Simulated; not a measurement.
Consider ZrSe2/ZrSe2 (1T bilayer).

The cell holds 6 atoms: 2 Zr and 4 Se. Its edges and angles: a = 3.758 Å, b = 3.758 Å, c = 42.800 Å, α = 90.0°, β = 90.0°, γ = 120.0°. Regions: layer 1 (ZrSe2), 3 atoms (1 Zr and 2 Se); layer 2 (ZrSe2), 3 atoms (1 Zr and 2 Se). Vacuum lies along c.

```xyz
6
Lattice="3.7578 0.0000 0.0000 -1.8789 3.2544 0.0000 0.0000 0.0000 42.8000" Properties=species:S:1:pos:R:3
Zr    0.0000    0.0000   18.0874
Se    0.0000    2.1696   19.6721
Se    1.8789    1.0848   16.4954
Zr    1.8789    1.0848   24.7126
Se    0.0000    0.0000   26.3046
Se    0.0000    2.1696   23.1279
```

The structure was relaxed with PBE-D3(BJ). At the settings of the band run the largest force is still 0.10 eV/Å. The runs that relaxed it are not among those shown.

Gaps computed with an electronic-structure code without a self-energy: PBE 0.29 eV and PBE+SOC 0.13 eV.

Q: Estimate the G0W0@PBE gap with 6×6×1 mesh, 771 empty bands, screening to 75 eV, PAW set soft_1 files.

About 0.98 eV: on its mesh the run moves the gap from 0.29 eV by +0.69 eV. Spin-orbit coupling is not in that value; its −0.16 eV at the PBE level would bring it to about 0.82 eV. Bands and cutoff are finite, so the gap is not at the basis limit. The miss can reach some tenths of an eV and take either sign; the mesh is an error of its own. The mesh in the plane is coarse for a sheet; gap and any exciton binding can still move on denser ones. The many-body steps are scalar-relativistic: spin-orbit coupling is not in them.

What the underlying runs cost (ZrSe2, 6 atoms, k-mesh 6×6×1, cutoff 420 eV), all on 4 threads of Arm Neoverse V1, shared host:

| run | level | empty bands | screening cutoff | frequencies | wall time |
| --- | --- | --- | --- | --- | --- |
| SCF and bands | PBE | – | – | – | 9.4 s |
| G0W0 | PBE | 771 | 75 eV | contour deformation | 16 min |
| SCF and bands | PBE, spin-orbit | – | – | – | 51 s |

[Paths, hosts, dates, memory and timing lines, banners, echoed tables and standing remarks are left out of the program output.]

[Logs are printed without paths, hosts, clocks, repeated set-up lines and the standing remarks that a program may print on its own settings, such as how far it seeks lower states.]

[Runs of the session that timed out or met a known fault of the program may be left out.]

[Cells called generated may have been cut or substituted from an entry of the Crystallography Open Database or the Materials Project.]

[Hosts, paths, dates, database ids (printed as entryN), source tags and the programs' standing remarks are cut or masked in the printed files.]
